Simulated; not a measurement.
# AlN (model cell, started as CsCl type): from the cell to its phonons, part 2 of 2

Wanted: phonon frequencies of AlN (model cell, started as CsCl type) and what follows from them.

DFT LDA, scalar-relativistic, plane waves, PAW; PAW set soft_1.

So far. Step 4 (Relaxing to small forces for the phonons): The forces vanish by symmetry and the pressure is -0.005 GPa, within the tolerances set. The cell now holds 8.49 Å³/atom. Step 5 (Zone-centre response): Before it was imposed, the acoustic sum rule was missed by 1.5e-4 eV/Å². Small misses are needed for a sound result but don't prove that mesh and cutoff are converged. The lowest optical mode is imaginary, 269.8i cm⁻¹, so the energy falls along it. The relaxed cell has a = 2.570 Å (conventional setting).

The structure was built from a prototype and need not be the compound's stable phase.

## (6) Phonons on a q mesh

Stability and thermal properties need the whole zone. Linear response on a 4×4×4 q mesh gives force constants as far as a supercell of that size would.

The input, input.yaml:

```yaml
crystal:
  lattice:
    - [2.569778269, 0.0, 0.0]
    - [0.0, 2.569778269, 0.0]
    - [0.0, 0.0, 2.569778269]
  atoms:
    - { symbol: Al, position: [0.0, 0.0, 0.0] }
    - { symbol: "N", position: [0.5, 0.5, 0.5] }
kpoints:
  mp_grid: { grid: [16, 16, 16] }
hamiltonian:
  xc: lda
  pseudopotentials: { kind: paw, paw: { folder: soft_1 }, xc_functional: pbe }
scf:
  occupations: { method: methfessel_paxton, width: 0.2 }
output:
  eigenvalues: true
phonons:
  method: dfpt
  qmesh: [4, 4, 4]
  temperatures: { t_max: 1000, t_step: 50 }
  qpath:
    path:
      - [[0.0, 0.0, 0.0], [0.0, 0.5, 0.0], [0.5, 0.5, 0.0], [0.0, 0.0, 0.0], [0.5, 0.5, 0.5], [0.0, 0.5, 0.0]]
      - [[0.5, 0.5, 0.5], [0.5, 0.5, 0.0]]
    npoints: 10
```

Run with:

```console
dft run input.yaml --threads 4 --pin off --max-ram 10240MiB --backend cpu --events-out ev --progress --plain --runs-dir out
```

Numbers of over 12 decimals in the logs are rounded to 6 here.

The program printed:

```text
[...]
Crystal: 2 atoms, lattice volume = 16.970 Å³
Basis set: ecut = 420 eV, 341 PW (Γ), exchange–correlation on 36×36×36 points (8 copies of the dense FFT grid, shifted against one another)
Bands: 8, of which v1, the nominal top of the filled ones, is band 4 counted from 1 (3 counted from 0)
Symmetry: 48 space group operations
k-points: 165 of 4096
[...]
SCF iter   1: F=—  HF=-887.349383 eV  |F-HF|=—  |Δ(HF+E_count)|=         —  Δρ=1.17e-1  dr2=3.03e0  ethr=3.10e-3  ⟨swp⟩=4.9  Hψ=8860  notcnv=0
[...]
SCF iter   8: F=-886.443960 eV  HF=-886.443960 eV  |F-HF|=3.52e-12  |Δ(HF+E_count)|=  8.56e-11  S|Δr|=    0.00e0  Δρ=1.79e-7  dr2=4.21e-12  ethr=1.00e-12  ⟨swp⟩=3.8  Hψ=5191  notcnv=0
[...]
SCF 1 converged in 8 iterations: F = -886.443960 eV  dr2 = 4.21e-12
[...]
SCF iter   3: F=-886.443960 eV  HF=-886.443960 eV  |F-HF|=4.55e-13  |Δ(HF+E_count)|=  2.27e-13  S|Δr|=    0.00e0  Δρ=7.03e-8  dr2=3.63e-13  ethr=1.00e-12  ⟨swp⟩=1.0  Hψ=3307  notcnv=0
SCF 2 converged in 3 iterations: F = -886.443960 eV  dr2 = 3.63e-13
phonons: the bands overlap, so this run is a metal and interpolates without the dipole-dipole term. If the crystal is really an insulator or semiconductor, its LO-TO splitting is missing
NSCF: frozen V_eff on 165 k-points
[...]
DFPT response loops at q = (0, 0, 0) (fractional): preconditioner auto → Kerker (q_TF=auto, 2.407 Å⁻¹) (partly filled bands, converged f_vac=0.000); β = 1.00, the filter's whole step (`scf.mixing.beta` (0.50) is not read by the response loops under this deck's `scf.mixing.preconditioner`; to damp them name `kerker` or `kerker_dos`, under which they read `scf.mixing.beta`, and type it under 1.00, their step now; both keys bind the ground state too); Broyden in place of MSR1
[...]
SCF converged after 8 iterations
[...]
Free energy (F): -886.443960 eV
[...]
Internal energy: -886.443838 eV  (E = F + TS)
E sigma→0 (E₀):  -886.443930 eV
Entropy (-TS):   -0.000122 eV (-0.061 meV/atom)
Fermi energy:    12.290005 eV
[...]
--- Band table (eV; the first three rows and the last of 165) ---
[...]
--- Phonons (Γ-DFPT): 2 representative perturbations + reference (Σ response iterations 6) ---
  ASR residual: 1.478e-4 → 0.000e0 eV/Å²; symmetrization residual: 1.097e-6 eV/Å²
  ASR residual per site (eV/Å²): 1.01e-5 1.48e-4
  Γ frequencies (cm⁻¹): -269.76 -269.76 -269.76 0.00 0.00 0.00
--- Phonons (arbitrary-q DFPT): 10 irreducible q on the 4×4×4 mesh ---
  q = [0.0000, 0.0000, 0.0000] (star 1, of the zone-centre solve; hermiticity 8.89e-7, symmetrization 1.14e-13): -269.76 -269.76 -269.76 -0.00 -0.00 0.00
  q = [0.0000, 0.0000, 0.2500] (star 6, 4 solved perturbations in 4032 linear systems a pass and spin channel, the states on 1296 of 4096 k-point pairs; hermiticity 2.26e-7, symmetrization 1.44e-14): -387.43 -387.43 -164.70 -164.70 327.20 431.51
[...]
q = [0.0000, 0.2500, -0.5000] (star 12, 6 solved perturbations on 1296 of 4096 k-point pairs; hermiticity 8.57e-8, symmetrization 1.18e-15): -706.87 -224.79 -151.99 207.11 507.49 559.21
[...]
sum rule: each row above includes the acoustic sum rule's correction from the zone centre's row sums; it moved no ω² by more than (1.69 cm⁻¹)²
  mesh force constants: q→R imaginary residual 2.93e-18; ASR residual 1.478e-4 → 0.000e0 eV/Å²; symmetrization residual 6.217e-15 eV/Å²
  interpolated dispersion: 62 rows × 6 modes
  density of states and harmonic sums: on the 24×24×24 q-mesh, interpolated from the force constants of a 4×4×4 supercell (no non-analytic term)
  largest difference from the sums on the solved wave vectors: F 3.41e-2 eV, S 4.40e-5 and C_V 1.33e-5 eV/K
  zero-point energy: 0.078294 eV/cell   skipped modes (ω ≤ 0): 1107, of them read as no rigid motion or as one in doubt: 1104 (2.416e0 modes/cell left out, lowest -1119.95 cm⁻¹)   left out of the sums: 4.03e-1 of the cell's modes: C_V's classical limit lies that fraction below 3 k_B per atom; for a crystal, a wire or a layer, F and S can be off by more, and a phonons.interpolated_qmesh denser along its periods is the remedy for the sampling
```

The job ended after 97 s (4 threads of Arm Neoverse V1, shared host; peak memory 0.99 GiB).

Numbers from this step:

- sum-rule residual before enforcement: 1.48e-4 eV/Å²
- lowest frequency on the path: -1120 cm⁻¹
- highest frequency on the path or at a solved wavevector: 593.4 cm⁻¹
- lowest mode on the q mesh (acoustic modes at Γ apart): -1120 cm⁻¹

Frequencies (cm⁻¹) solved at each irreducible wavevector; negative means imaginary. Frequencies by wavevector, by row:

| q in reciprocal lattice units | star | mode 1 | mode 2 | mode 3 | mode 4 | mode 5 | mode 6 |
| --- | --- | --- | --- | --- | --- | --- | --- |
| 0 0 0 | 1 | -269.8 | -269.8 | -269.8 | 0 | 0 | 0 |
| 0 0 0.25 | 6 | -387.4 | -387.4 | -164.7 | -164.7 | 327.2 | 431.5 |
| 0 0 -0.5 | 3 | -561.6 | -561.6 | -221.8 | -221.8 | 479.3 | 593.4 |
| 0 0.25 0.25 | 12 | -496.9 | -196 | 167.2 | 252.8 | 412.9 | 435.2 |
| 0 0.25 -0.5 | 12 | -706.9 | -224.8 | -152 | 207.1 | 507.5 | 559.2 |
| 0 -0.5 -0.5 | 3 | -1120 | -233.9 | 316.8 | 316.8 | 519.8 | 519.8 |
| 0.25 0.25 0.25 | 8 | -140 | -62.5 | -62.5 | 341.8 | 341.8 | 478.7 |
| 0.25 0.25 -0.5 | 12 | -366.8 | -319.5 | 181.5 | 194.8 | 480.6 | 518.1 |
| 0.25 -0.5 -0.5 | 6 | -522.5 | 198.9 | 276.4 | 276.4 | 470.3 | 470.3 |
| -0.5 -0.5 -0.5 | 1 | 246.1 | 246.1 | 246.1 | 368.9 | 368.9 | 368.9 |

Interpolated from a 4×4×4 q mesh. The phonon branches at the labelled points (cm⁻¹):

| point | branch 1 | branch 2 | branch 3 | branch 4 | branch 5 | branch 6 |
| --- | --- | --- | --- | --- | --- | --- |
| Γ | -270 | -270 | -270 | 0 | 0 | 0 |
| halfway | -387 | -387 | -165 | -165 | 327 | 432 |
| X | -562 | -562 | -222 | -222 | 479 | 593 |
| halfway | -707 | -225 | -152 | 207 | 508 | 559 |
| M | -1120 | -234 | 317 | 317 | 520 | 520 |
| halfway | -497 | -196 | 167 | 253 | 413 | 435 |
| Γ | -270 | -270 | -270 | 0 | 0 | 0 |
| halfway | -140 | -62 | -62 | 342 | 342 | 479 |
| R | 246 | 246 | 246 | 369 | 369 | 369 |
| halfway | -367 | -320 | 182 | 195 | 481 | 518 |
| X | -562 | -562 | -222 | -222 | 479 | 593 |
| jump to R | 246 | 246 | 246 | 369 | 369 | 369 |
| halfway | -523 | 199 | 276 | 276 | 470 | 470 |
| M | -1120 | -234 | 317 | 317 | 520 | 520 |

The phonon branches as a text plot (rows in cm⁻¹):

```
    558 |     *********  *                           *****
    486 |    * **************           ****       *******   ****
    415 |   ***              *         *    **  ***        **
    343 |   *         ***     *        ***********        **   **
    272 |  *        ***  ***** *     **      *******      *****
    201 | *         *        ****   *      ***  ** **        *
    129 |  *       *            *   *    ** *     *  *
     58 |*                       * *                       *
    -13 |*                    *  **  **
    -85 | **      *             *   *  **  *      *   *
   -156 | * **                ***      ****            *      *
   -228 |*    ****************  ** ****            *    **     **
   -299 |***       *            ***                **       *
   -370 |   *                  *                    **
   -442 |    *    *           *                      **
   -513 |     *  *           *                         **    *
   -585 |      *****                                     *
   -656 |                  **
   -727 |
   -799 |           *     *
   -870 |                                                     *
   -941 |            *   *
  -1013 |             *                                        *
  -1084 |              **                                       *
         Γ      X      M          Γ            R        X|R     M
```

Tetrahedra on a 24×24×24 mesh, mean over bins of 20 cm-1. Interpolated from a 4×4×4 q mesh. Table of phonon density of states by wavenumber; read off at these points:

wavenumber (cm⁻¹), phonon density of states (1/cm⁻¹/cell) and a bar:
```
  -1100.0     0.0001 
  -1050.0     0.0002 
  -1000.0     0.0002 
   -950.0     0.0003 
   -900.0     0.0004 #
   -850.0     0.0005 #
   -800.0     0.0006 #
   -750.0     0.0007 #
   -700.0     0.0008 #
   -650.0     0.0010 ##
   -600.0     0.0013 ##
   -550.0     0.0025 ####
   -500.0     0.0029 #####
   -450.0     0.0029 #####
   -400.0     0.0029 #####
   -350.0     0.0029 #####
   -300.0     0.0031 #####
   -250.0     0.0029 #####
   -210.0     0.0107 ##################
   -200.0     0.0097 #################
   -150.0     0.0059 ##########
   -100.0     0.0036 ######
    -50.0     0.0020 ###
      0.0     0.0018 ###
     50.0     0.0020 ###
    100.0     0.0028 #####
    150.0     0.0044 #######
    200.0     0.0066 ###########
    250.0     0.0099 #################
    290.0     0.0106 ##################
    300.0     0.0083 ##############
    350.0     0.0022 ####
    400.0     0.0043 #######
    450.0     0.0088 ###############
    490.0     0.0175 ##############################
    500.0     0.0162 ############################
    550.0     0.0054 #########
```

Phonopy on the run's constants, 21x21x21 mesh, Gaussian sigma 12.4 cm-1. Interpolated from a 4×4×4 q mesh. The partial phonon density of states by wavenumber; read off at these points; values in 1/cm⁻¹/cell:

| wavenumber (cm⁻¹) | Al | N |
| --- | --- | --- |
| -1100.0 | 0 | 7.4e-5 |
| -1050.0 | 0 | 1.9e-4 |
| -1000.0 | 0 | 2.4e-4 |
| -950.0 | 0 | 3.0e-4 |
| -900.0 | 0 | 3.8e-4 |
| -850.0 | 0 | 4.1e-4 |
| -800.0 | 0 | 6.3e-4 |
| -750.0 | 0 | 5.3e-4 |
| -700.0 | 0 | 8.3e-4 |
| -650.0 | 1.0e-5 | 0.00118 |
| -600.0 | 1.0e-5 | 0.00118 |
| -550.0 | 3.0e-5 | 0.00251 |
| -500.0 | 6.0e-5 | 0.00294 |
| -450.0 | 1.1e-4 | 0.00280 |
| -400.0 | 1.8e-4 | 0.00263 |
| -350.0 | 3.3e-4 | 0.00294 |
| -300.0 | 5.6e-4 | 0.00262 |
| -250.0 | 0.00111 | 0.00166 |
| -200.0 | 0.00807 | 0.00153 |
| -150.0 | 0.00497 | 0.00167 |
| -100.0 | 0.00313 | 8.2e-4 |
| -50.0 | 0.00142 | 4.9e-4 |
| 0.0 | 1.8e-4 | 4.0e-5 |
| 50.0 | 0.00124 | 3.3e-4 |
| 100.0 | 0.00275 | 0.00110 |
| 150.0 | 0.00276 | 0.00131 |
| 200.0 | 0.00421 | 0.00208 |
| 250.0 | 0.00626 | 0.00400 |
| 280.7 | 0.00705 | 0.003 |
| 300.0 | 0.00550 | 0.00223 |
| 350.0 | 0.00148 | 8.8e-4 |
| 400.0 | 0.00243 | 0.00216 |
| 450.0 | 0.00491 | 0.00337 |
| 488.6 | 0.00877 | 0.00691 |
| 500.0 | 0.00789 | 0.00786 |
| 510.5 | 0.00579 | 0.00901 |
| 550.0 | 4.4e-4 | 0.00531 |
| 600.0 | 0 | 6.9e-4 |

Second derivatives of the energy by pair, one row for each kind of neighbour of each atom listed. Each entry sums the pair over the periodic images of the supercell that the q mesh stands for, and in a polar crystal it holds the long-range dipole part too. Force constants by pair, by row:

| atom | neighbour | distance (Å) | third of the trace (eV/Å²) | along the pair's line (eV/Å²) |
| --- | --- | --- | --- | --- |
| Al1 | itself | 0 | 6.562 | – |
| Al1 | N | 2.225 | 0.2232 | 2.389 |
| Al1 | Al | 2.57 | -1.189 | -5.441 |
| Al1 | Al | 3.634 | -0.1013 | -0.687 |
| Al1 | N | 4.261 | 0.0593 | 0.2753 |
| Al1 | Al | 4.451 | -0.0627 | -0.2709 |
| Al1 | Al | 5.14 | -0.0818 | -0.0195 |
| Al1 | N | 5.601 | -0.0288 | -0.0763 |
| Al1 | Al | 5.746 | -0.0415 | -0.0149 |
| N2 | itself | 0 | -0.7263 | – |
| N2 | Al | 2.225 | 0.2232 | 2.389 |
| N2 | N | 2.57 | -0.1198 | -7.348 |
| N2 | N | 3.634 | 0.4626 | 0.9278 |
| N2 | Al | 4.261 | 0.0593 | 0.2753 |
| N2 | N | 4.451 | -0.5227 | -0.4668 |
| N2 | N | 5.14 | -1.7 | -2.161 |
| N2 | Al | 5.601 | -0.0288 | -0.0763 |
| N2 | N | 5.746 | 0.0969 | 0.3132 |

Symmetry leaves 10 wavevectors to solve. The lowest mode among them, the acoustic zeros apart, lies at q = (0, -0.5, -0.5) and is imaginary, 1120.0i cm⁻¹, so the energy falls along it.

## (7) Isotope substitution

An isotope changes the mass and not the force constants, so no new electronic calculation is needed; the shifts show which modes move this element.

The same force constants with the mass of N changed from 14.007 to 15.000 u (phonopy, no LO-TO term). Both lists are sorted by frequency; levels can cross, so a row need not hold one and the same mode. Modes under 3 cm⁻¹ are left out. Isotope shifts, by row:

| q | rank | natural mass (cm⁻¹) | changed mass (cm⁻¹) |
| --- | --- | --- | --- |
| 0 0 0 | 1 | -269.8 | -263.8 |
| 0 0 0 | 2 | -269.8 | -263.8 |
| 0 0 0 | 3 | -269.8 | -263.8 |
| 0 0 0.25 | 1 | -387.4 | -375.5 |
| 0 0 0.25 | 2 | -387.4 | -375.5 |
| 0 0 0.25 | 3 | -164.7 | -164.2 |
| 0 0 0.25 | 4 | -164.7 | -164.2 |
| 0 0 0.25 | 5 | 327.2 | 327.1 |
| 0 0 0.25 | 6 | 431.5 | 417.2 |
| 0 0 -0.5 | 1 | -561.6 | -542.7 |
| 0 0 -0.5 | 2 | -561.6 | -542.7 |
| 0 0 -0.5 | 3 | -221.8 | -221.8 |
| 0 0 -0.5 | 4 | -221.8 | -221.8 |
| 0 0 -0.5 | 5 | 479.3 | 479.3 |
| 0 0 -0.5 | 6 | 593.4 | 573.4 |
| 0 0.25 0.25 | 1 | -496.9 | -480.5 |
| 0 0.25 0.25 | 2 | -196 | -195.9 |
| 0 0.25 0.25 | 3 | 167.2 | 165.7 |
| 0 0.25 0.25 | 4 | 252.8 | 249.3 |
| 0 0.25 0.25 | 5 | 412.9 | 402.7 |
| 0 0.25 0.25 | 6 | 435.2 | 426.5 |

A mode of this element alone would shift by -3.37 %.

## (8) Outcome

* space group after relaxation (within 0.01 Å): Pm-3m
* volume per atom: 8.49 Å³
* electronic character: no gap on this mesh
* highest optical mode at the zone centre (no LO-TO term): -270 cm⁻¹
* lowest optical zone-centre mode: -270 cm⁻¹
* lowest mode on the q mesh (acoustic modes at Γ apart): -1120 cm⁻¹
* highest frequency on the path or at a solved wavevector: 593 cm⁻¹
* imaginary modes on the 4×4×4 q mesh: yes

In words: Modes are clearly imaginary (beyond 10i cm⁻¹) at 9 of the 10 irreducible wavevectors, most at q = (0, -0.5, -0.5) (1120.0i cm⁻¹), so this structure is not a minimum of the energy. The optical modes at Γ form one degenerate level at -270 cm⁻¹ (negative means imaginary). With no gap, or one that is small against the smearing, the frequencies hang on the k mesh and the smearing, most of all near Kohn anomalies. The PAW files were made for PBE and serve the other functionals too. The starting cell was built on a prototype and not taken from a measurement, so the phase need not exist. These are harmonic frequencies at zero temperature: anharmonic shifts, linewidths and thermal expansion are left out.

[Logs are printed without paths, hosts, clocks, repeated set-up lines and the standing remarks that a program may print on its own settings, such as how far it seeks lower states.]

[Hosts, paths, dates, database ids (printed as entryN), source tags and the programs' standing remarks are cut or masked in the printed files.]
